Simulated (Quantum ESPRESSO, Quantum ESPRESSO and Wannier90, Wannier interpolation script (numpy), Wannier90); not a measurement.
**Turning the moments of 1T ScF2 monolayer**

Aim: see how the Hall vector of 1T ScF2 monolayer follows the direction of the moments.

Main program and level: Quantum ESPRESSO and Wannier90; PBE, plane waves, spinors with spin–orbit coupling; Wannier interpolation.

**1. The structure**

The cell holds 3 atoms: 1 Sc and 2 F. Cell: a = 3.114 Å, b = 3.114 Å, c = 15.620 Å, α = 90.0°, β = 90.0°, γ = 120.0°. own sheet built from covalent radii, 13 A of vacuum; start for a relaxation. Vacuum lies along c.

 

**2. Coarse relaxation**

The built sheet is only a guess, so atoms and in-plane cell are relaxed first, cheaply: no spin–orbit coupling and a coarse mesh. The height of the cell is held.

relax.in reads:

```
&control
  calculation = 'vc-relax', prefix = 'w', outdir = './tmp', pseudo_dir = './pseudo', forc_conv_thr = 2e-03, etot_conv_thr = 1e-5, nstep = 45
/
&system
  ibrav = 0, nat = 3, ntyp = 2
  ecutwfc = 76
  occupations = 'smearing', smearing = 'fd', degauss = 0.003675
  nspin = 2
  starting_magnetization(1) = 0.136
/
&electrons
  conv_thr = 1e-09, mixing_beta = 0.4, electron_maxstep = 100
/
&ions
/
&cell
  cell_dofree = '2Dxy', press_conv_thr = 2.0
/
CELL_PARAMETERS angstrom
 3.1144400000 0.0000000000 0.0000000000
 -1.5572200000 2.6971840000 0.0000000000
 0.0000000000 0.0000000000 15.6200000000
ATOMIC_SPECIES
 Sc 1.0 Sc.upf
 F 1.0 F.upf
ATOMIC_POSITIONS crystal
 Sc 0.0000000000 0.0000000000 0.5000000000
 F 0.3333333300 0.6666666700 0.5838546100
 F 0.6666666700 0.3333333300 0.4161453900
K_POINTS automatic
 6 6 1 0 0 0
```

Run with:

```bash
> OMP_NUM_THREADS=1 mpirun -n 4 pw.x -nk 4 -in relax.in > relax.out
```

Log:

```text
[excerpt: banner, timings and solver notes left out]
Program PWSCF v.7.5 starts
     bravais-lattice index     =            0
     lattice parameter (alat)  =       5.8854  a.u.
     unit-cell volume          =     885.4584 (a.u.)^3
     number of atoms/cell      =            3
     number of atomic types    =            2
     number of electrons       =        25.00
     number of Kohn-Sham states=           17
[...]
Called by *egterg:
     Called by h_psi:
                                        0.00s GPU  (    2196 calls)
     General routines
     Parallel routines
=------------------------------------------------------------------------------=
   JOB DONE.
=------------------------------------------------------------------------------=
=------------------------------------------------------------------------------=
   JOB DONE.
=------------------------------------------------------------------------------=
[key lines of the parts left out:]
!    total energy              =    -195.76519400 Ry
total magnetization       =     0.83 Bohr mag/cell
the Fermi energy is     0.9869 ev
convergence has been achieved in  16 iterations
```

Run time: 3.4 min. Hardware: 4 MPI ranks of Arm Neoverse V1, shared host.

Over 11 geometries the lattice constant goes from 3.114 to 3.191 Å and the thickness between the outer atoms from 2.62 to 2.34 Å; the total force ends at 0.006 eV/Å.

**3. Relaxation**

A finer mesh and a tighter force limit carry the relaxation on; a new start also renews the basis for the changed cell.

relax.in reads:

```
&control
  calculation = 'vc-relax', prefix = 'w', outdir = './tmp', pseudo_dir = './pseudo', forc_conv_thr = 4e-04, etot_conv_thr = 1e-5, nstep = 45
/
&system
  ibrav = 0, nat = 3, ntyp = 2
  ecutwfc = 76
  occupations = 'smearing', smearing = 'fd', degauss = 0.003675
  nspin = 2
  starting_magnetization(1) = 0.136
/
&electrons
  conv_thr = 1e-09, mixing_beta = 0.4, electron_maxstep = 100
/
&ions
/
&cell
  cell_dofree = '2Dxy', press_conv_thr = 0.5
/
CELL_PARAMETERS angstrom
 3.1912102990 0.0000000000 0.0000000000
 -1.5956051495 2.7636691877 0.0000000000
 0.0000000000 0.0000000000 15.6200000000
ATOMIC_SPECIES
 Sc 1.0 Sc.upf
 F 1.0 F.upf
ATOMIC_POSITIONS crystal
 Sc -0.0000000000 0.0000000000 0.5000000000
 F 0.3333333333 0.6666666667 0.5747468606
 F 0.6666666667 0.3333333333 0.4252531394
K_POINTS automatic
 8 8 1 0 0 0
```

Log:

```text
[excerpt: banner, timings and solver notes left out]
[banner, memory and clock lines left out]
     bravais-lattice index     =            0
     lattice parameter (alat)  =       6.0305  a.u.
     unit-cell volume          =     929.6492 (a.u.)^3
     number of atoms/cell      =            3
     number of atomic types    =            2
     number of electrons       =        25.00
[...]
-0.00004092  -0.00000000   0.00000000           -6.02       -0.00        0.00
   0.00000000  -0.00004092   0.00000000            0.00       -6.02        0.00
  -0.00000000  -0.00000000   0.00001520           -0.00       -0.00        2.24
     XML data file, charge density, pseudopotentials, collected wavefunctions
                                        0.00s GPU  (    2794 calls)
                                        0.00s GPU  (    2794 calls)
[key lines of the parts left out:]
!    total energy              =    -195.76270649 Ry
total magnetization       =     0.00 Bohr mag/cell
the Fermi energy is     0.9629 ev
convergence has been achieved in  28 iterations
```

Wall time 3.9 min (4 MPI ranks); 16 min of CPU time.

Over 11 geometries the lattice constant goes from 3.191 to 3.225 Å and the thickness between the outer atoms from 2.34 to 2.29 Å; the total force ends at 0.19 eV/Å.

**4. SCF on spinors, Quantum ESPRESSO**

Without spin–orbit coupling the anomalous Hall conductivity of a collinear magnet vanishes, so the run uses two-component states. It also sets the energy scale for the windows of the Wannier step. With the coupling on, the direction of the moments lowers the symmetry and decides which components may be finite.

Starting order: parallel moments, majority spin along (0.00, 0.00, 1.00).

scf.in reads:

```
&control
  calculation = 'scf', prefix = 'w', outdir = './tmp', pseudo_dir = './pseudo'
/
&system
  ibrav = 0, nat = 3, ntyp = 2
  ecutwfc = 71
  occupations = 'smearing', smearing = 'fd', degauss = 0.003675
  nbnd = 39
  noncolin = .true., lspinorb = .true.
  starting_magnetization(1) = 0.136, angle1(1) = 0.0000, angle2(1) = 0.0000
/
&electrons
  conv_thr = 1e-09, mixing_beta = 0.4, mixing_mode = 'plain', electron_maxstep = 100
/
CELL_PARAMETERS angstrom
 3.22534843 0.00000000 0.00000000
 -1.61267422 2.79323368 0.00000000
 0.00000000 0.00000000 15.62000000
ATOMIC_SPECIES
 Sc 1.0 Sc.upf
 F 1.0 F.upf
ATOMIC_POSITIONS crystal
 Sc 0.00000000 0.00000000 0.50000000
 F 0.33333333 0.66666667 0.57337605
 F 0.66666667 0.33333333 0.42662395
K_POINTS automatic
 8 8 1 0 0 0
```

Run with:

```bash
> OMP_NUM_THREADS=1 mpirun -n 4 pw.x -nk 4 -in scf.in > scf.out
```

Log:

```text
[excerpt: banner, timings and solver notes left out]
[banner, memory and clock lines left out]
     bravais-lattice index     =            0
     lattice parameter (alat)  =       6.0950  a.u.
     unit-cell volume          =     949.6456 (a.u.)^3
     number of atoms/cell      =            3
     number of atomic types    =            2
     number of electrons       =        25.00
[...]
xc contribution           =     -38.55321613 Ry
     ewald contribution        =     247.35534990 Ry
     total magnetization       =    -0.00     0.00     0.95 Bohr mag/cell
     absolute magnetization    =     0.95 Bohr mag/cell
     convergence has been achieved in  12 iterations
     XML data file, charge density, pseudopotentials, collected wavefunctions
                                        0.00s GPU  (     183 calls)
                                        0.00s GPU  (     183 calls)
[key lines of the parts left out:]
!    total energy              =    -195.74900789 Ry
the Fermi energy is     1.0492 ev
```

Wall time 56 s (4 MPI ranks); 3.7 min of CPU time.

Read from the output:

```yaml
fermi_energy: 1.049 eV
magnetization: 0, 0, 0.95 μB
absolute_magnetization: 0.95 μB
```

The run ends ferromagnetic, in the typed pattern.

**5. States on the Wannier mesh**

This interface needs every point of a uniform mesh, without symmetry, and many empty states for the outer window.

nscf.in reads:

```
&control
  calculation = 'nscf', prefix = 'w', outdir = './tmp', pseudo_dir = './pseudo', verbosity = 'low'
/
&system
  ibrav = 0, nat = 3, ntyp = 2
  ecutwfc = 71
  occupations = 'smearing', smearing = 'fd', degauss = 0.003675
  nbnd = 102
  noncolin = .true., lspinorb = .true.
  starting_magnetization(1) = 0.136, angle1(1) = 0.0000, angle2(1) = 0.0000
  nosym = .true., noinv = .true.
/
&electrons
  conv_thr = 1e-09, mixing_beta = 0.4, mixing_mode = 'plain', electron_maxstep = 100, diago_full_acc = .true.
/
CELL_PARAMETERS angstrom
 3.22534843 0.00000000 0.00000000
 -1.61267422 2.79323368 0.00000000
 0.00000000 0.00000000 15.62000000
ATOMIC_SPECIES
 Sc 1.0 Sc.upf
 F 1.0 F.upf
ATOMIC_POSITIONS crystal
 Sc 0.00000000 0.00000000 0.50000000
 F 0.33333333 0.66666667 0.57337605
 F 0.66666667 0.33333333 0.42662395
K_POINTS crystal
25
 0.0000000000 0.0000000000 0.0000000000 0.04000000
 0.0000000000 0.2000000000 0.0000000000 0.04000000
 0.0000000000 0.4000000000 0.0000000000 0.04000000
 ... (the rest of the uniform mesh)
```

Run with:

```bash
> OMP_NUM_THREADS=1 mpirun -n 4 pw.x -nk 4 -in nscf.in > nscf.out
```

Log:

```text
[excerpt: banner, timings and solver notes left out]
[banner, memory and clock lines left out]
     bravais-lattice index     =            0
     lattice parameter (alat)  =       6.0950  a.u.
     unit-cell volume          =     949.6456 (a.u.)^3
     number of atoms/cell      =            3
     number of atomic types    =            2
     number of electrons       =        25.00
     number of Kohn-Sham states=          102
     kinetic-energy cutoff     =      71.0000  Ry
     charge density cutoff     =     284.0000  Ry
[...]
14.4363  14.4495  14.5178  14.5736  15.2557  15.4713  15.5820  15.6658
    16.8309  16.9623  17.0164  17.1034  17.6188  17.8234  18.2266  18.3273
    18.9952  19.0115  19.1922  19.2516  20.3824  20.5122  20.6968  20.8824
    21.1284  21.2548  21.7416  21.8819  23.0614  23.1807  23.2316  23.2591
    23.7692  23.8713  24.0181  24.1065  24.3392  24.4045
     the Fermi energy is     1.0448 ev
     (compare with:     1.0492 eV, computed in scf)
     XML data file, pseudopotentials, collected wavefunctions
                                        0.00s GPU  (     391 calls)
                                        0.00s GPU  (     391 calls)
```

Elapsed: 5.4 min, on 4 MPI ranks; 22 min of CPU time.

**6. The interface to Wannier90**

Overlaps between neighbouring points give spreads and the position operator; the spin matrices serve the spin current.

pw2wan.in reads:

```
&inputpp
  outdir = './tmp', prefix = 'w', seedname = 'w'
  write_mmn = .true., write_amn = .true., write_spn = .true., spn_formatted = .true.
/
```

Run with:

```bash
> OMP_NUM_THREADS=1 mpirun -n 4 pw2wannier90.x -in pw2wan.in > pw2wannier90.out
```

Log:

```text
[excerpt: banner, timings and solver notes left out]
[banner, memory and clock lines left out]
     Reading nscf_save data
     ./tmp/w.save/
     IMPORTANT: XC functional enforced from input :
     Exchange-correlation= PBE
                           (   1   4   3   4   0   0   0)
     Any further DFT definition will be discarded
     Please, verify this is what you really want
     Reading collected, re-writing distributed wavefunctions
      Spin CASE ( non-collinear )
  Wannier mode is: standalone
  -----------------
  *** Reading nnkp
  -----------------
[...]
0.000000    0.000000    2.421444  2  1  1    1.000000
[... cut ...]
  *** Compute  A projections
  Number of local k points =       25
  AMN calculated
  ---------------
  *** Compute  M
  ---------------
  Number of local k points =       25
  MMN calculated
  ------------------
  *** Compute  Spin
  ------------------
  Number of local k points =       25
  SPIN calculated
  *** Orbital terms are not computed
  *** SHC terms are not computed
  ----------------
  *** Write bands
  ----------------
  *** Plot info is not printed
  *** Parity info is not printed
  ------------
  *** Stop pp
  ------------
     Internal routines:
     Internal routines:
```

Elapsed: 46 s, on 4 MPI ranks; 3.1 min of CPU time.

**7. Wannier90**

Wannier90 first disentangles the subspace, then fixes the gauge.

w.win reads:

```
num_wann = 28
num_bands = 94
exclude_bands = 1-8
dis_win_max = 23.03
dis_froz_max = 3.3
dis_num_iter = 200
dis_conv_tol = 1e-7
dis_mix_ratio = 0.8
num_iter = 200
conv_tol = 1e-6
conv_window = 4
num_print_cycles = 50
guiding_centres = true
spinors = true
spn_formatted = true
write_u_matrices = true
begin projections
f=0.000000,0.000000,0.500000:s;d
f=0.333333,0.666667,0.573376:s;p
f=0.666667,0.333333,0.426624:s;p
end projections
begin unit_cell_cart
ang
 3.22534843 0.00000000 0.00000000
 -1.61267422 2.79323368 0.00000000
 0.00000000 0.00000000 15.62000000
end unit_cell_cart
begin atoms_frac
Sc 0.00000000 0.00000000 0.50000000
F 0.33333333 0.66666667 0.57337605
F 0.66666667 0.33333333 0.42662395
end atoms_frac
mp_grid = 5 5 1
begin kpoints
 0.0000000000 0.0000000000 0.0000000000
 0.0000000000 0.2000000000 0.0000000000
 0.0000000000 0.4000000000 0.0000000000
 ... (the rest of the uniform mesh)
end kpoints
```

Run with:

```bash
> OMP_NUM_THREADS=1 mpirun -n 4 wannier90.x w > wannier90.out
```

Log:

```text
[excerpt: banners, tables of k-points and intermediate centres left out]
                                    SYSTEM
                                    ------
                              Lattice Vectors (Ang)
                    a_1     3.225348   0.000000   0.000000
                    a_2    -1.612674   2.793234   0.000000
                    a_3     0.000000   0.000000  15.620000
                   Unit Cell Volume:     140.72295  (Ang^3)
                        Reciprocal-Space Vectors (Ang^-1)
                    b_1     1.948064   1.124715  -0.000000
[...]
 All done: wannier90 exiting
```

Hardware: 4 MPI ranks.

This step gave:

| Property | Result |
| --- | --- |
| gauge-invariant spread | 26.03 Å² |
| diagonal spread | 0.2907 Å² |
| off-diagonal spread | 6.234 Å² |
| total spread | 32.56 Å² |

Interpolated by postw90 (geninterp) along a path through the zone, the model misses the run's bands near the Fermi energy by 23 meV r.m.s. (158 meV at most).

(Part 1 of 2 ends here.)

[Logs and program files are shortened in this print: banners, set-up blocks, solver, clock and traceback lines can be left out without a mark of their own.]

[Logs are printed without paths, hosts, clocks, repeated set-up lines and the standing remarks that a program may print on its own settings, such as how far it seeks lower states.]

[Hosts, paths, dates, database ids (printed as entryN), source tags and the programs' standing remarks are cut or masked in the printed files.]

[Where a cell is said to come from a database of computed structures, the database is the Materials Project.]

[Lattice constants of own cells that a recipe calls measured were typed without a cited source.]
